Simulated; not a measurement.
# What TiSeS monolayer, Janus distorts into, part 2 of 3

Which phase does TiSeS monolayer, Janus fall into along its unstable mode, and how much energy does it gain?

DFT LDA, scalar-relativistic, plane waves, PAW.

So far, highest frequency on the path or at a solved wavevector (cm⁻¹): step 2 (phonons on a q mesh) 377. Also lowest frequency on the path (cm⁻¹): step 2 -65.3.

## 6. Relaxation from the frozen mode

Starting from the lowest point found, all atoms and the cell are let go, so that strain and other modes of the same symmetry can join in.

input.yaml reads:

```yaml
crystal:
  lattice:
    - [3.3719743376, 0.0, 0.0]
    - [-1.0e-10, 5.8404308746, 0.0]
    - [0.0, 0.0, 30.0]
  atoms:
    - { symbol: Ti, position: [0.0118624865, 0.0, 0.3353054908] }
    - { symbol: Ti, position: [0.4881375135, 0.5, 0.3353054908] }
    - { symbol: S, position: [0.0022707956, 0.3333333333, 0.3799585079] }
    - { symbol: S, position: [0.4977292044, 0.8333333333, 0.3799585079] }
    - { symbol: Se, position: [0.4936665819, 0.1666666667, 0.281402668] }
    - { symbol: Se, position: [0.0063334181, 0.6666666667, 0.281402668] }
  periodic: [true, true, false]
kpoints:
  mp_grid: { grid: [10, 6, 1] }
hamiltonian:
  xc: lda
scf:
  occupations: { method: methfessel_paxton, width: 0.15 }
output:
  forces: true
  stress: true
  eigenvalues: true
  write_density: true
  write_potential: true
  elf: true
  volumetric_format: npy
relax:
  adjacent_minimum: "off"
  f_tol: 0.002
  max_steps: 120
  cell: { stress_2d_tol: 0.005 }
```

On the command line:

```
dft run input.yaml --threads 8 --pin off --max-ram 14336MiB --backend cpu --events-out ev --progress --plain --runs-dir out
```

Numbers of over 12 decimals in the logs are rounded to 6 here.

Log:

```text
[...]
Crystal: 6 atoms, lattice volume = 590.813 Å³
Basis set: ecut = 420 eV, 11609 PW (Γ)
Bands: 41, of which v1, the nominal top of the filled ones, is band 34 counted from 1 (33 counted from 0)
Symmetry: 2 space group operations
[...]
k-points: 24 of 60 (time reversal used)
[...]
SCF iter   1: F=—  HF=-17413.516536 eV  |F-HF|=—  |Δ(HF+E_count)|=         —  Δρ=3.96e-3  dr2=6.15e-1  ethr=1.77e-3  ⟨swp⟩=10.1  Hψ=5218  notcnv=0
[...]
SCF iter  10: F=-17413.461105 eV  HF=-17413.461105 eV  |F-HF|=1.67e-10  |Δ(HF+E_count)|=   6.97e-9  S|Δr|=    0.00e0  Δρ=3.95e-7  dr2=1.80e-9  ethr=3.35e-11  ⟨swp⟩=8.9  Hψ=7157  notcnv=0
SCF 1 converged in 10 iterations: F = -17413.461105 eV  dr2 = 1.80e-9
[...]
relax step   1: F+E_penalty+E_count = -17413.46110473 eV  Δ(F+E_penalty+E_count) = +0.000e0 eV  max|allowed force component| = 4.032e-2 eV/Å  Δτ_max = 0.0000 Å  P = +0.132 N/m  Ω = 590.813 Å³  fix = [c, alpha, beta]  reactions: c +0.000 N/m; alpha +0.000 N/m/rad  (10 SCF iters, dr2 threshold 1.00e-7 eV, accepted)
Crystal: 6 atoms, lattice volume = 592.358 Å³
Basis set: ecut = 420 eV, 11629 PW (Γ)
[...]
iter 1 solved again at ethr=5.72e-7 eV; its pass at ethr=3.10e-3 eV (dr2=3.89e-4 eV) is discarded
[...]
SCF iter   6: F=-17413.461923 eV  HF=-17413.461923 eV  |F-HF|=2.29e-9  |Δ(HF+E_count)|=   2.18e-8  S|Δr|=    0.00e0  Δρ=1.66e-6  dr2=2.21e-8  ethr=1.49e-10  ⟨swp⟩=17.3  Hψ=9134  notcnv=0
SCF 2 converged in 6 iterations: F = -17413.461923 eV  dr2 = 2.21e-8
[...]
relax step   2: F+E_penalty+E_count = -17413.46192251 eV  Δ(F+E_penalty+E_count) = -8.178e-4 eV  max|allowed force component| = 2.978e-2 eV/Å  Δτ_max = 0.0064 Å  P = +0.023 N/m  Ω = 592.358 Å³  energy of the carried Pulay correction = -5.991e-5 eV  fix = [c, alpha, beta]  reactions: c -0.000 N/m; alpha -0.000 N/m/rad  (6 SCF iters, dr2 threshold 1.02e-7 eV, accepted)
Crystal: 6 atoms, lattice volume = 592.363 Å³
[...]
SCF iter   6: F=-17413.462074 eV  HF=-17413.462074 eV  |F-HF|=2.78e-9  |Δ(HF+E_count)|=   1.62e-8  S|Δr|=    0.00e0  Δρ=1.10e-6  dr2=3.51e-9  ethr=8.15e-11  ⟨swp⟩=18.0  Hψ=9049  notcnv=0
SCF 3 converged in 6 iterations: F = -17413.462074 eV  dr2 = 3.51e-9
relax step   3: F+E_penalty+E_count = -17413.46207397 eV  Δ(F+E_penalty+E_count) = -1.515e-4 eV  max|allowed force component| = 1.770e-2 eV/Å  Δτ_max = 0.0025 Å  P = -0.023 N/m  Ω = 592.363 Å³  energy of the carried Pulay correction = -6.012e-5 eV  fix = [c, alpha, beta]  reactions: c +0.000 N/m; alpha -0.000 N/m/rad  (6 SCF iters, dr2 threshold 5.54e-8 eV, accepted)
[... from here on, the SCF cycles and remarks between the steps are left out ...]
relax step   4: F+E_penalty+E_count = -17413.46113822 eV  Δ(F+E_penalty+E_count) = +9.357e-4 eV  max|allowed force component| = 4.468e-2 eV/Å  Δτ_max = 0.0346 Å  P = +0.280 N/m  Ω = 590.064 Å³  energy of the carried Pulay correction = +2.915e-5 eV  fix = [c, alpha, beta]  (7 SCF iters, dr2 threshold 1.96e-8 eV, rejected (line search))
relax step   5: F+E_penalty+E_count = -17413.46216926 eV  Δ(F+E_penalty+E_count) = -9.529e-5 eV  max|allowed force component| = 1.408e-2 eV/Å  Δτ_max = 0.0173 Å  P = +0.021 N/m  Ω = 591.803 Å³  energy of the carried Pulay correction = -3.839e-5 eV  fix = [c, alpha, beta]  reactions: c +0.000 N/m; alpha -0.000 N/m/rad  (12 SCF iters, accepted)
relax step   6: F+E_penalty+E_count = -17413.46227404 eV  Δ(F+E_penalty+E_count) = -1.048e-4 eV  max|allowed force component| = 1.303e-2 eV/Å  Δτ_max = 0.0094 Å  P = +0.010 N/m  Ω = 592.227 Å³  energy of the carried Pulay correction = -5.486e-5 eV  fix = [c, alpha, beta]  reactions: c +0.000 N/m; alpha +0.000 N/m/rad  (7 SCF iters, dr2 threshold 1.24e-8 eV, accepted)
relax step   7: F+E_penalty+E_count = -17413.46230554 eV  Δ(F+E_penalty+E_count) = -3.149e-5 eV  max|allowed force component| = 4.135e-3 eV/Å  Δτ_max = 0.0027 Å  P = -0.001 N/m  Ω = 592.405 Å³  energy of the carried Pulay correction = -6.174e-5 eV  fix = [c, alpha, beta]  reactions: c +0.000 N/m; alpha -0.000 N/m/rad  (6 SCF iters, dr2 threshold 1.06e-8 eV, accepted)
relax step   8: F+E_penalty+E_count = -17413.46230663 eV  Δ(F+E_penalty+E_count) = -1.090e-6 eV  max|allowed force component| = 3.290e-3 eV/Å  Δτ_max = 0.0015 Å  P = -0.002 N/m  Ω = 592.352 Å³  energy of the carried Pulay correction = -5.970e-5 eV  fix = [c, alpha, beta]  (6 SCF iters, dr2 threshold 1.07e-9 eV, rejected (line search))
relax step   9: F+E_penalty+E_count = -17413.46231284 eV  Δ(F+E_penalty+E_count) = -7.303e-6 eV  max|allowed force component| = 1.102e-3 eV/Å  Δτ_max = 0.0007 Å  P = -0.005 N/m  Ω = 592.386 Å³  energy of the carried Pulay correction = -6.100e-5 eV  fix = [c, alpha, beta]  reactions: c +0.000 N/m; alpha -0.000 N/m/rad  (9 SCF iters, accepted)
relax step  10: F+E_penalty+E_count = -17413.46231573 eV  Δ(F+E_penalty+E_count) = -2.891e-6 eV  max|allowed force component| = 3.359e-3 eV/Å  Δτ_max = 0.0004 Å  P = +0.010 N/m  Ω = 592.288 Å³  energy of the carried Pulay correction = -5.722e-5 eV  fix = [c, alpha, beta]  (7 SCF iters, dr2 threshold 1.08e-10 eV, rejected (line search))
relax step  11: F+E_penalty+E_count = -17413.46231554 eV  Δ(F+E_penalty+E_count) = -2.705e-6 eV  max|allowed force component| = 4.435e-4 eV/Å  Δτ_max = 0.0002 Å  P = -0.001 N/m  Ω = 592.339 Å³  energy of the carried Pulay correction = -5.919e-5 eV  fix = [c, alpha, beta]  reactions: c +0.000 N/m; alpha +0.000 N/m/rad  (8 SCF iters, accepted)
[...]
SCF iter   1: F=—  HF=-17413.460735 eV  |F-HF|=—  |Δ(HF+E_count)|=         —  Δρ=4.75e-5  dr2=3.02e-7  ethr=5.63e-7  ⟨swp⟩=5.0  Hψ=8781  notcnv=0
eigensolver tolerance schedule: the retry pair's looser diagonalisation over-reported the residual by 1266.17 of it (diagonalisation noise at 0.30 of the residual, at the tolerance the schedule requests for it); recorded, not acted on — ethr = c·dr2/N_el stays at c = 1.0e-1
SCF iter   2: F=—  HF=-17413.462378 eV  |F-HF|=—  |Δ(HF+E_count)|=   1.64e-3  S|Δr|=    0.00e0  Δρ=2.67e-6  dr2=6.40e-8  ethr=4.44e-10  ⟨swp⟩=5.0  Hψ=3030  notcnv=0
[...]
SCF iter   8: F=-17413.462378 eV  HF=-17413.462378 eV  |F-HF|=9.09e-11  |Δ(HF+E_count)|=   2.36e-9  S|Δr|=    0.00e0  Δρ=4.63e-9  dr2=1.66e-13  ethr=1.00e-12  ⟨swp⟩=8.8  Hψ=6039  notcnv=0
SCF 12 converged in 8 iterations: F = -17413.462378 eV  dr2 = 1.66e-13
relax step  12: F+E_penalty+E_count = -17413.46237784 eV  Δ(F+E_penalty+E_count) = -6.229e-5 eV  max|allowed force component| = 4.436e-4 eV/Å  Δτ_max = 0.0000 Å  P = -0.000 N/m  Ω = 592.339 Å³  fix = [c, alpha, beta]  reactions: c +0.000 N/m; alpha +0.000 N/m/rad  stress off target by 2.04e-3 N/m on what of the cell is left free  SCF on the basis re-selected at this cell (its energy is not comparable with the rows above)  (8 SCF iters)
basis re-selected at this cell: Δ(F+E_penalty+E_count) = -6.229e-5 eV, ΔP = +0.000 N/m vs the last step (what re-selecting the basis moved, of the pressure what is left beyond the Pulay correction that the steps carried, after the strain that the cell walked since its last selection, with what the two solves' SCF thresholds leave and, on support functions, any second-order correction that the steps lacked; it is no m [...]
WARN: The output density's exchange-correlation potential varies sharply where the density is thin. Do not read a vacuum level from v_tot or v_xc, or from such a field of the output density. On a cell that repeats whose density bears no net charge and no dipole along the vacuum's axis use v_es (v_loc + v_h of the components); under efield.dipole_correction with no amplitude use v_es + v_field, which holds any externa [...]
SCF converged after 8 iterations
[...]
Free energy (F): -17413.462378 eV
[...]
Internal energy: -17413.464394 eV  (E = F + TS)
E sigma→0 (E₀):  -17413.462882 eV
Entropy (-TS):   0.002016 eV (0.336 meV/atom)
Fermi energy:    -5.629427 eV
[...]
--- Forces (eV/Å), atoms counted from 1 ---
  atom   1  Ti     0.00005864    -0.00003765     0.00004299
  atom   2  Ti    -0.00005864    -0.00003765     0.00004299
  atom   3  S     -0.00044364     0.00010832    -0.00017755
  atom   4  S      0.00044364     0.00010832    -0.00017755
  atom   5  Se     0.00009800    -0.00007164     0.00034066
  atom   6  Se    -0.00009800    -0.00007164     0.00034066
  max |Σ_I F_I| component: 4.12e-4 eV/Å
--- 2D stress c σ (N/m, compression-positive) ---
       -0.002044      -0.000000       0.000000
       -0.000000       0.001478      -0.000000
        0.000000      -0.000000       0.000000
  P = ½ c Tr σ = -0.0003 N/m
--- Band table (eV; the first three rows and the last of 24) ---
  k-point 0: bands = [... 30 lower, -7.3214, -6.6178, -5.6979, -5.1406, -5.1361, -5.0363, -4.9756, -4.6231, ... 3 higher]
  k-point 1: bands = [... 30 lower, -7.0770, -6.6193, -5.9835, -5.7350, -5.5381, -4.9315, -4.5213, -4.3431, ... 3 higher]
  k-point 2: bands = [... 30 lower, -7.2080, -6.7383, -6.5886, -6.1407, -5.4951, -5.0606, -4.1439, -4.1081, ... 3 higher]
  k-point 23: bands = [... 30 lower, -7.6328, -7.6328, -6.6480, -6.6480, -5.6633, -5.6633, -4.0155, -4.0155, ... 3 higher]
--- Relaxed structure (11 steps of the walk, 8 accepted, 1 SCFs on fresh bases) ---
  F+E_penalty+E_count = -17413.46237784 eV   max|allowed force component| = 4.436e-4 eV/Å   (the final SCF, on the basis selected at the relaxed cell)
  cell:  # Å, volume = 592.3389 Å³
    - [3.370666, 2.8856313929402732e-11, 0]
    - [-5.014854827766863e-11, 5.857783, 0]
    - [0, 0, 30.0]
  atoms:
    - { symbol: Ti, position: [0.00829899, 0.000315432, 0.335295] }
    - { symbol: Ti, position: [0.491701, 0.500315, 0.335295] }
    - { symbol: S, position: [0.00110246, 0.332565, 0.379877] }
    - { symbol: S, position: [0.498898, 0.832565, 0.379877] }
    - { symbol: Se, position: [0.495474, 0.167120, 0.281495] }
    - { symbol: Se, position: [0.00452555, 0.667120, 0.281495] }
```

Wall time 97 s (8 threads of Arm Neoverse V2, shared host); peak memory 1.6 GiB.

Relaxation path:

```tsv
step	energy less that of the first step (eV)	largest force component (eV/Å)	volume (Å³)
1	0.0000	0.0403	590.81
2	-0.0008	0.0298	592.36
3	-0.0010	0.0177	592.36
4	0.0000	0.0447	590.06
5	-0.0011	0.0141	591.80
6	-0.0012	0.0130	592.23
7	-0.0012	0.0041	592.40
8	-0.0012	0.0033	592.35
9	-0.0012	0.0011	592.39
10	-0.0012	0.0034	592.29
11	-0.0012	0.0004	592.34
12*	-0.0013	0.0004	592.34
```

Relaxation steps marked * repeat the geometry before them on a plane-wave basis chosen anew for their cell, so energy and pressure can jump there. Relaxation steps 4, 8, 10 were tried and not accepted.

Forces are held to the 2 operations that the run works with; a distortion that breaks them can't arise in this run.

```tsv
cell as run	before	after	change
a (Å)	3.372	3.371	-0.0 %
b (Å)	5.840	5.858	+0.3 %
```

The atoms that moved most (Å, along periodic axes as changes of fractional coordinates times the final cell, across vacuum about the mean position):

```tsv
atom	dx	dy	dz	length
Ti1	-0.012	0.002	0.000	0.012
Ti2	0.012	0.002	0.000	0.012
Se6	-0.006	0.003	0.003	0.007
Se5	0.006	0.003	0.003	0.007
S4	0.004	-0.005	-0.002	0.006
S3	-0.004	-0.005	-0.002	0.006
```

Final coordinates:

```xyz
6
Lattice="3.3707 0.0000 0.0000 0.0000 5.8578 0.0000 0.0000 0.0000 30.0000" Properties=species:S:1:pos:R:3
Ti    0.0280    0.0018   10.0589
Ti    1.6574    2.9307   10.0589
S     0.0037    1.9481   11.3963
S     1.6816    4.8770   11.3963
Se    1.6701    0.9790    8.4448
Se    0.0153    3.9078    8.4448
```

This step gave:

- area per atom: 3.291 Å²

Valence density in the bc plane at fractional x = 0.001, with atoms of Ti and S and Se within 0.2 Å of it. It is the smooth field of the valence electrons, not physical close to the nuclei.

Ten steps, logarithmic in the rise over the least value, from '_' (0 e/Å³) to '@' (13 e/Å³), each cell a mean:
```
________________________________
________________________________
________________________________
________________________________
________________________________
________________________________
________________________________
________________________________
________________________________
________________________________
________________________________
________________________________
________________________________
________......__________________
....::--==--====::..______......
%%**==----------::........::++##
**++::..........::==####==--==**
__......______..--**@@@@**--....
____________________....________
________________________________
________________________________
________________________________
________________________________
________________________________
```
Columns run along b (5.9 Å), rows up along c (30.0 Å). Atoms in or near the plane, at fractional coordinates: Ti at (0.00, 0.34), S at (0.33, 0.38), Se at (0.67, 0.28).

ELF in the bc plane at fractional x = 0.001, with atoms of Ti and S and Se within 0.2 Å of it. It is the smooth field of the valence electrons, not physical close to the nuclei.

Values, 24 rows by 16 columns, each cell a mean:
```
0.00 0.00 0.00 0.00 0.00 0.00 0.00 0.00 0.00 0.00 0.00 0.00 0.00 0.00 0.00 0.00
0.00 0.00 0.00 0.00 0.00 0.00 0.00 0.00 0.00 0.00 0.00 0.00 0.00 0.00 0.00 0.00
0.00 0.00 0.00 0.00 0.00 0.00 0.00 0.00 0.00 0.00 0.00 0.00 0.00 0.00 0.00 0.00
0.00 0.00 0.00 0.00 0.00 0.00 0.00 0.00 0.00 0.00 0.00 0.00 0.00 0.00 0.00 0.00
0.00 0.00 0.00 0.00 0.00 0.00 0.00 0.00 0.00 0.00 0.00 0.00 0.00 0.00 0.00 0.00
0.00 0.00 0.00 0.00 0.00 0.00 0.00 0.00 0.00 0.00 0.00 0.00 0.00 0.00 0.00 0.00
0.00 0.00 0.00 0.00 0.00 0.00 0.00 0.00 0.00 0.00 0.00 0.00 0.00 0.00 0.00 0.00
0.00 0.00 0.00 0.00 0.00 0.00 0.00 0.00 0.00 0.00 0.00 0.00 0.00 0.00 0.00 0.00
0.00 0.00 0.00 0.00 0.00 0.00 0.00 0.00 0.00 0.00 0.00 0.00 0.00 0.00 0.00 0.00
0.00 0.00 0.00 0.00 0.00 0.00 0.00 0.00 0.00 0.00 0.00 0.00 0.00 0.00 0.00 0.00
0.00 0.00 0.00 0.00 0.00 0.00 0.00 0.00 0.00 0.00 0.00 0.00 0.00 0.00 0.00 0.00
0.00 0.00 0.00 0.00 0.00 0.00 0.00 0.00 0.00 0.00 0.00 0.00 0.00 0.00 0.00 0.00
0.00 0.00 0.00 0.02 0.04 0.05 0.04 0.02 0.01 0.00 0.00 0.00 0.00 0.00 0.00 0.00
0.01 0.04 0.20 0.43 0.58 0.63 0.60 0.47 0.22 0.04 0.01 0.00 0.01 0.01 0.01 0.01
0.06 0.25 0.68 0.85 0.70 0.49 0.63 0.83 0.69 0.25 0.04 0.04 0.07 0.10 0.10 0.07
0.28 0.44 0.38 0.52 0.64 0.59 0.64 0.64 0.48 0.25 0.16 0.15 0.11 0.11 0.33 0.36
0.28 0.31 0.18 0.13 0.12 0.11 0.15 0.37 0.60 0.66 0.60 0.61 0.64 0.51 0.42 0.34
0.09 0.12 0.13 0.11 0.06 0.04 0.10 0.47 0.76 0.74 0.56 0.58 0.76 0.76 0.49 0.14
0.01 0.01 0.02 0.01 0.01 0.01 0.02 0.12 0.40 0.60 0.68 0.67 0.58 0.37 0.11 0.02
0.00 0.00 0.00 0.00 0.00 0.00 0.00 0.00 0.02 0.05 0.08 0.08 0.05 0.02 0.00 0.00
0.00 0.00 0.00 0.00 0.00 0.00 0.00 0.00 0.00 0.00 0.00 0.00 0.00 0.00 0.00 0.00
0.00 0.00 0.00 0.00 0.00 0.00 0.00 0.00 0.00 0.00 0.00 0.00 0.00 0.00 0.00 0.00
0.00 0.00 0.00 0.00 0.00 0.00 0.00 0.00 0.00 0.00 0.00 0.00 0.00 0.00 0.00 0.00
0.00 0.00 0.00 0.00 0.00 0.00 0.00 0.00 0.00 0.00 0.00 0.00 0.00 0.00 0.00 0.00
```
Columns run along b (5.9 Å), rows up along c (30.0 Å). Atoms in or near the plane, at fractional coordinates: Ti at (0.00, 0.34), S at (0.33, 0.38), Se at (0.67, 0.28).

Electrostatic potential energy in the bc plane at fractional x = 0.001, with atoms of Ti and S and Se within 0.2 Å of it. With pseudopotentials it is smooth inside the atoms' cores, unlike the true potential.

Ten even steps from '0' (-23 eV) to '9' (0 eV), each cell a mean:
```
9999999999999999
9999999999999999
9999999999999999
9999999999999999
9999999999999999
9999999999999999
9999999999999999
9999999999999999
9999999999999999
9999999999999999
9999999999999999
9999999999999999
9999999999999999
9999999999999999
8873000279999988
0024333578887510
1247898863333432
9999999841221489
9999999999999999
9999999999999999
9999999999999999
9999999999999999
9999999999999999
9999999999999999
```
Columns run along b (5.9 Å; values clipped at the 3rd and 97th percentile), rows up along c (30.0 Å). Atoms in or near the plane, at fractional coordinates: Ti at (0.00, 0.34), S at (0.33, 0.38), Se at (0.67, 0.28).

The distorted start has space group Pc; the relaxation ends in Pc.

## 7. The new phase in its own primitive cell

The relaxed structure is symmetrised, reduced to its primitive cell and relaxed tightly, as its phonons need.

input.yaml reads:

```yaml
crystal:
  lattice:
    - [3.3706661738, 0.0, 0.0]
    - [-1.0e-10, 5.8577825281, 0.0]
    - [0.0, 0.0, 30.0]
  atoms:
    - { symbol: Ti, position: [0.008298993, 0.0003154324, 0.3352954447] }
    - { symbol: Ti, position: [0.491701007, 0.5003154324, 0.3352954447] }
    - { symbol: S, position: [0.0011024591, 0.3325645476, 0.3798766622] }
    - { symbol: S, position: [0.4988975409, 0.8325645476, 0.3798766622] }
    - { symbol: Se, position: [0.4954744549, 0.1671200199, 0.2814945598] }
    - { symbol: Se, position: [0.0045255451, 0.6671200199, 0.2814945598] }
  periodic: [true, true, false]
kpoints:
  mp_grid: { grid: [10, 6, 1] }
hamiltonian:
  xc: lda
scf:
  occupations: { method: methfessel_paxton, width: 0.15 }
output:
  forces: true
  stress: true
  eigenvalues: true
relax:
  adjacent_minimum: "off"
  f_tol: 0.001
  max_steps: 60
  cell: { stress_2d_tol: 0.002 }
```

Log:

```text
[...]
Crystal: 6 atoms, lattice volume = 592.339 Å³
Basis set: ecut = 420 eV, 11629 PW (Γ)
Bands: 41, of which v1, the nominal top of the filled ones, is band 34 counted from 1 (33 counted from 0)
Symmetry: 2 space group operations
[...]
k-points: 24 of 60 (time reversal used)
[...]
- [3.370621, 2.8770452963535666e-11, 0]
    - [-5.000121966098178e-11, 5.857925, 0]
    - [0, 0, 30.0]
  atoms:
    - { symbol: Ti, position: [0.00832524, 0.000315734, 0.335295] }
    - { symbol: Ti, position: [0.491675, 0.500316, 0.335295] }
    - { symbol: S, position: [0.00106977, 0.332561, 0.379875] }
    - { symbol: S, position: [0.498930, 0.832561, 0.379875] }
    - { symbol: Se, position: [0.495502, 0.167123, 0.281496] }
    - { symbol: Se, position: [0.00449814, 0.667123, 0.281496] }
[key lines of the parts left out:]
SCF converged after 10 iterations
Free energy (F): -17413.462378 eV
Fermi energy:    -5.629408 eV
P = ½ c Tr σ = 0.0001 N/m
```

Wall time 25 s (8 threads); peak memory 1.6 GiB.

Little changed from the start: no atom moved by 0.005 Å and no cell edge by 0.1 %.

The largest force component left is 0.27 meV/Å, within the tolerances set.

(Part 2 of 3 ends here.)

[Logs are printed without paths, hosts, clocks, repeated set-up lines and the standing remarks that a program may print on its own settings, such as how far it seeks lower states.]

[Hosts, paths, dates, database ids (printed as entryN), source tags and the programs' standing remarks are cut or masked in the printed files.]
